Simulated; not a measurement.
Records of electronic-structure calculations.

## PbO (model cell, started as layered BN type): the cell at rest

Symmetry: P6_3/mmc, No. 194, hexagonal system. Conventional cell: a = 4.239 Å, b = 4.239 Å, c = 5.243 Å, α = 90.00°, β = 90.00°, γ = 120.00°. Nearest to Pb lie 5 O at 2.45 to 2.62 Å. O has 5 Pb at 2.45 to 2.62 Å nearest. Farther neighbours and most contacts between anions are not listed.

```xyz
4
Lattice="4.2393 0.0000 0.0000 -2.1196 3.6713 0.0000 0.0000 0.0000 5.2432" Properties=species:S:1:pos:R:3 pbc="T T T"
Pb    0.0000    2.4475    1.3108
Pb    2.1196    1.2238    3.9324
O     2.1196    1.2238    1.3108
O     0.0000    2.4475    3.9324
```

```yaml
method: DFT PBEsol, scalar-relativistic, plane waves, PAW; PAW set soft_1
program: unnamed code
settings_of_one_run: cutoff 420 eV, 9×9×4 k-mesh, fixed occupations, PAW set soft 1
cost: 3 runs, 17 s in all on 4 threads of Arm Neoverse V1, shared host (the runs of this entry)
notes: The structure was built from a prototype and need not be the compound’s stable phase. Spin-orbit coupling is left out, which can matter for the heavy elements here. The PAW files were made for PBE and serve the other functionals too. The starting cell was built on a prototype and not taken from a measurement, so the phase need not exist.
space_group_after_relaxation_within_0p01_a: P6_3/mmc
lattice_constant_a: 4.239 Å
lattice_constant_b: 4.239 Å
lattice_constant_c: 5.243 Å
volume_per_atom: 20.4 Å³
gap_on_the_k_mesh: 1.20 eV
```

The forces vanish by symmetry and the pressure is 0.001 GPa, within the tolerances set. The cell now holds 20.40 Å³/atom. The relaxation keeps the symmetry of its start, so it says nothing on stability against lower symmetry.

[Logs are printed without paths, hosts, clocks, repeated set-up lines and the standing remarks that a program may print on its own settings, such as how far it seeks lower states.]

[Hosts, paths, dates, database ids (printed as entryN), source tags and the programs' standing remarks are cut or masked in the printed files.]
